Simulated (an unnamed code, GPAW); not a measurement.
# An Al chain with a Si atom bridging one bond: relaxation, then transmission at several levels

Aim: the conductance of an Al chain with a Si atom bridging one bond after relaxation, and whether geometry, basis or functional moves it most.

Program: GPAW 26.7.0 and the unnamed code. Level of theory: unnamed-code plane waves; relaxation of the junction with the lead ends held, in the first sound run; inputs show where later runs differ. Results are calculated unless marked as measured.

Most raw output is cut from this account.

## 1. Starting point

The cell holds 15 atoms: 14 Al and 1 Si. Its edges and angles: a = 9.000 Å, b = 9.000 Å, c = 33.800 Å, α = 90.0°, β = 90.0°, γ = 90.0°. Regions: left lead, 7 atoms (7 Al); channel, 1 atom (1 Si); right lead, 7 atoms (7 Al). Vacuum lies along a and b. The structure is stacked along c, and the current runs across the ab planes.

## 2. Relaxing the atoms

Transmission follows bond lengths closely, so the atoms between the held lead ends are relaxed first, from a slightly shaken start that lets symmetry break.

input.yaml

```yaml
crystal:
  lattice:
    - [9.0, 0.0, 0.0]
    - [0.0, 9.0, 0.0]
    - [0.0, 0.0, 33.8]
  atoms:
    - { symbol: Al, position: [0.5, 0.5, 0.0355029586] }
    - { symbol: Al, position: [0.5, 0.5, 0.1065088757] }
    - { symbol: Al, position: [0.5, 0.5, 0.1775147929] }
    - { symbol: Al, position: [0.5, 0.5, 0.2485207101] }
    - { symbol: Al, position: [0.5, 0.5, 0.3195266272] }
    - { symbol: Al, position: [0.4952304233, 0.4968781743, 0.3908821938] }
    - { symbol: Al, position: [0.4982530446, 0.501752054, 0.462255021] }
    - { symbol: Si, position: [0.7024818177, 0.5033902126, 0.4994713178] }
    - { symbol: Al, position: [0.5069802833, 0.5024289631, 0.5379831455] }
    - { symbol: Al, position: [0.500671626, 0.5007165931, 0.6097599273] }
    - { symbol: Al, position: [0.5, 0.5, 0.6804733728] }
    - { symbol: Al, position: [0.5, 0.5, 0.7514792899] }
    - { symbol: Al, position: [0.5, 0.5, 0.8224852071] }
    - { symbol: Al, position: [0.5, 0.5, 0.8934911243] }
    - { symbol: Al, position: [0.5, 0.5, 0.9644970414] }
kpoints:
  mp_grid: { grid: [1, 1, 3] }
hamiltonian:
  xc: pbe
scf:
  occupations: { method: fermi_dirac, width: 0.1 }
relax:
  f_tol: 0.03
  max_steps: 80
  constraints: [{ sites: [0, 1, 2, 3, 4, 10, 11, 12, 13, 14] }]
```

Launch:

```bash
> dft run input.yaml --threads 4 --pin off --max-ram 8192MiB --backend cpu --events-out ev --progress --plain --runs-dir out
```

It took 27 s on 4 threads of Intel Xeon 6975P-C (Granite Rapids), shared host; peak memory 1.8 GiB; 94 s of CPU time.

Relaxation path:

```csv
step,energy less that of the first step (eV),largest force component (eV/Å)
1,0.0000,2.3724
2,-0.2641,0.9377
3,-0.4328,0.7585
4,-0.5689,0.1728
5,-0.6328,0.0883
6,-0.6393,0.1064
7,-0.6393,0.0851
8,-0.6411,0.0082
9,-0.6411,0.0086
```

The atoms that moved most (Å):

```csv
atom,dx,dy,dz,length
Al6,-0.835,0.018,-0.051,0.836
Al7,0.562,0.004,-0.299,0.637
Al10,-0.605,-0.015,-0.036,0.606
Si8,0.535,0.028,-0.099,0.545
Al9,0.531,0.004,0.101,0.541
```

Numbers from this step:

* free energy: -8133.8851 eV
* smearing term TS: 0.6369 eV
* symmetry operations: 1

The relaxation lowered the energy of the cell by 0.641 eV.

## 3. Plane waves, PBE

Plane waves give the reference curve, free of the bias of atom-centred orbitals.

This step: unnamed-code plane waves; Landauer transmission by layers, zero bias (unnamed code).

input.yaml

```yaml
crystal:
  lattice:
    - [9.0, 0.0, 0.0]
    - [0.0, 9.0, 0.0]
    - [0.0, 0.0, 33.8]
  atoms:
    - { symbol: Al, position: [0.5, 0.5, 0.0355029586] }
    - { symbol: Al, position: [0.5, 0.5, 0.1065088757] }
    - { symbol: Al, position: [0.5, 0.5, 0.1775147929] }
    - { symbol: Al, position: [0.5, 0.5, 0.2485207101] }
    - { symbol: Al, position: [0.5, 0.5, 0.3195266272] }
    - { symbol: Al, position: [0.4024895336, 0.4988428254, 0.3893753939] }
    - { symbol: Al, position: [0.5606833498, 0.5022431521, 0.4534074262] }
    - { symbol: Si, position: [0.7619299578, 0.5065422394, 0.4965310663] }
    - { symbol: Al, position: [0.5660115028, 0.5029012525, 0.5409599204] }
    - { symbol: Al, position: [0.4334621178, 0.4990966765, 0.6086817903] }
    - { symbol: Al, position: [0.5, 0.5, 0.6804733728] }
    - { symbol: Al, position: [0.5, 0.5, 0.7514792899] }
    - { symbol: Al, position: [0.5, 0.5, 0.8224852071] }
    - { symbol: Al, position: [0.5, 0.5, 0.8934911243] }
    - { symbol: Al, position: [0.5, 0.5, 0.9644970414] }
kpoints:
  mp_grid: { grid: [1, 1, 3] }
hamiltonian:
  xc: pbe
scf:
  occupations: { method: fermi_dirac, width: 0.1 }
output:
  transmission:
    leads: [[0, 1]]
    e_range: [-2, 2]
    de: 0.025
    kmesh: [1, 1]
    reduced_basis: true
  write_potential: true
  write_density: true
  volumetric_format: npy
```

Elapsed: 24 s, on 4 threads; peak memory 1.8 GiB; 83 s of CPU time.

Numbers from this step:

| Item | Value |
| --- | --- |
| free energy | -8133.8849 eV |
| lead level | 0 eV from the Fermi level |
| transmission at the Fermi level (one spin) | 0.9751 |
| open channels of the lead at the Fermi level (one spin) | 2 |
| step of the potential along the lead | 1.2 meV |
| offset of the lead | 0 Å |
| filling of the lead less its bulk value, in size | 18.2 meV |
| conductance | 0.9711 G₀ |

One spin. The transmission, zone mean by energy, zero at the Fermi level:

```csv
energy (eV),"transmission, zone mean"
-2.000,0.0170
-1.900,0.0186
-1.800,0.0208
-1.700,0.0238
-1.600,0.0288
-1.500,0.0374
-1.400,0.0538
-1.300,0.0801
-1.200,0
-1.100,0
-1.000,0
-0.900,0
-0.800,0
-0.700,0
-0.600,0
-0.500,0
-0.400,0.0161
-0.300,0.986
-0.200,1.02
-0.125,1.03
-0.100,1.03
0.000,0.975
0.100,0.884
0.200,0.795
0.300,0.728
0.400,0.683
0.500,0.656
0.600,0.650
0.700,0.723
0.775,1.26
0.800,0.866
0.900,0.346
1.000,0.516
1.100,0.605
1.200,0.688
1.300,0.779
1.400,0.877
1.500,0.972
1.600,1.05
1.700,1.11
1.800,1.14
1.900,1.15
2.000,1.14
```

One spin. Table of open channels, zone mean by energy, zero at the Fermi level:

```csv
energy (eV),"open channels, zone mean"
-2.000,1
-1.900,1
-1.800,1
-1.700,1
-1.600,1
-1.500,1
-1.400,1
-1.300,1
-1.200,0
-1.100,0
-1.000,0
-0.900,0
-0.800,0
-0.700,0
-0.600,0
-0.500,0
-0.400,1
-0.300,2
-0.200,2
-0.100,2
0.000,2
0.100,2
0.200,2
0.300,2
0.400,2
0.500,2
0.600,2
0.700,2
0.800,2
0.900,2
1.000,3
1.100,3
1.200,3
1.300,3
1.400,3
1.500,3
1.600,3
1.700,3
1.800,3
1.900,3
2.000,3
```

Crystal 0, spin -, k parallel (0, 0); distinct values, listed up to 1.5 1/Å. The Im kz of the slowest decaying states by energy, zero at the Fermi level:

```csv
energy (eV),decay 1 (Å⁻¹),decay 2 (Å⁻¹),decay 3 (Å⁻¹),decay 4 (Å⁻¹)
-2.000,0.671,0.671,1.15,1.26
-1.800,0.627,0.628,1.13,1.24
-1.600,0.581,0.581,1.10,1.22
-1.400,0.530,0.530,1.08,1.20
-1.200,0.0403,0.474,0.474,1.06
-1.000,0.0805,0.411,0.411,1.03
-0.800,0.101,0.335,0.336,1.00
-0.600,0.113,0.237,0.237,0.978
-0.400,0.00923,0.119,0.951,1.08
-0.200,0.121,0.923,1.06,1.14
0.000,0.119,0.894,1.03,1.12
0.200,0.112,0.865,1.01,1.10
0.400,0.101,0.834,0.980,1.07
0.600,0.0825,0.802,0.953,1.05
0.800,0.0511,0.768,0.925,1.02
1.000,0.733,0.896,0.994,1.08
1.200,0.696,0.866,0.967,1.06
1.400,0.657,0.835,0.940,1.03
1.600,0.615,0.803,0.911,1.00
1.800,0.571,0.770,0.882,0.978
2.000,0.522,0.735,0.852,0.950
```

Crystal 0, spin -, k parallel (0, 0). Re kz of states that move upwards against energy, zero at the Fermi level:

```csv
energy (eV),channel 1 (Å⁻¹),channel 2 (Å⁻¹),channel 3 (Å⁻¹)
-2.000,1.13,-,-
-1.900,1.15,-,-
-1.800,1.17,-,-
-1.700,1.18,-,-
-1.600,1.20,-,-
-1.500,1.22,-,-
-1.400,1.24,-,-
-1.300,1.27,-,-
-1.200,-,-,-
-1.100,-,-,-
-1.000,-,-,-
-0.900,-,-,-
-0.800,-,-,-
-0.700,-,-,-
-0.600,-,-,-
-0.500,-,-,-
-0.400,0.0153,-,-
-0.300,0.167,0.168,-
-0.200,0.237,0.238,-
-0.100,0.290,0.291,-
0.000,0.335,0.336,-
0.100,0.375,0.375,-
0.200,0.411,0.411,-
0.300,0.444,0.444,-
0.400,0.474,0.475,-
0.500,0.503,0.504,-
0.600,0.530,0.531,-
0.700,0.556,0.557,-
0.800,0.581,0.581,-
0.900,0.605,0.605,-
1.000,-1.26,0.628,0.628
1.100,-1.24,0.650,0.650
1.200,-1.22,0.671,0.671
1.300,-1.20,0.692,0.692
1.400,-1.19,0.712,0.712
1.500,-1.17,0.731,0.732
1.600,-1.16,0.750,0.751
1.700,-1.15,0.769,0.769
1.800,-1.13,0.787,0.787
1.900,-1.12,0.805,0.805
2.000,-1.11,0.822,0.822
```

The electrostatic potential energy of an electron (with the applied field's), less the Fermi level, planar mean oscillates, so the rows of the table below give means over windows of 2.39 Å about each position, cut where the curve ends. Its maxima inside the range that stand out by 2 % of the span (Å: eV): 2.4: 3.83, 4.8: 3.83, 7.2: 3.82, 9.6: 3.81, 12.0: 3.78, 14.2: 3.59, 19.4: 3.66, 21.8: 3.80, 24.2: 3.83, 26.6: 3.83, 29.0: 3.83, 31.4: 3.83. Its minima: 1.3: 3.03, 3.7: 3.03, 6.1: 3.03, 8.4: 3.02, 10.8: 3.03, 13.2: 3.01, 16.8: 2.45, 20.6: 2.95, 23.0: 3.03, 25.4: 3.04, 27.7: 3.03, 30.1: 3.03, 32.5: 3.03.

Table of electrostatic potential energy of an electron (with the applied field's), less the Fermi level, planar mean by z; means over each step:

```csv
z (Å),"electrostatic potential energy of an electron (with the applied field's), less the Fermi level, planar mean (eV)"
1.20,3.37
3.58,3.37
5.97,3.37
8.36,3.36
10.75,3.36
13.14,3.30
15.53,3.05
17.92,3.01
20.31,3.27
22.70,3.36
25.09,3.37
27.48,3.37
29.87,3.37
32.26,3.37
```

The valence density, planar mean oscillates, so the rows of the table below give means over windows of 2.39 Å about each position, cut where the curve ends. Its maxima inside the range that stand out by 2 % of the span (Å: e/Å³): 2.4: 0.0176, 4.6: 0.0176, 7.0: 0.0176, 9.4: 0.0175, 11.8: 0.0177, 14.4: 0.0187, 16.3: 0.0339, 17.3: 0.0338, 19.3: 0.0173, 22.0: 0.0171, 24.4: 0.0176, 26.6: 0.0176, 29.0: 0.0176, 31.4: 0.0176. Its first 14 minima: 1.3: 0.0126, 3.7: 0.0126, 6.1: 0.0127, 8.3: 0.0127, 10.7: 0.0129, 13.1: 0.0138, 14.9: 0.0175, 16.8: 0.0320, 18.6: 0.0163, 20.6: 0.0131, 23.1: 0.0129, 25.4: 0.0127, 27.7: 0.0126, 30.1: 0.0126.

Table of valence density, planar mean by z; means over each step:

z (Å), valence density, planar mean (e/Å³) and a bar from the least value:
```
     1.20     0.0154 
     3.58     0.0154 
     5.97     0.0154 
     8.36     0.0154 
    10.75     0.0156 #
    13.14     0.0162 ###
    15.53     0.0245 ##############################
    17.92     0.0246 ##############################
    20.31     0.0155 
    22.70     0.0153 
    25.09     0.0154 
    27.48     0.0154 
    29.87     0.0154 
    32.26     0.0154
```

T at the Fermi level is 0.975 of 2 open channels a spin.

(Continued in part 2 of 3.)

[Logs are printed without paths, hosts, clocks, repeated set-up lines and the standing remarks that a program may print on its own settings, such as how far it seeks lower states.]

[Hosts, paths, dates, database ids (printed as entryN), source tags and the programs' standing remarks are cut or masked in the printed files.]
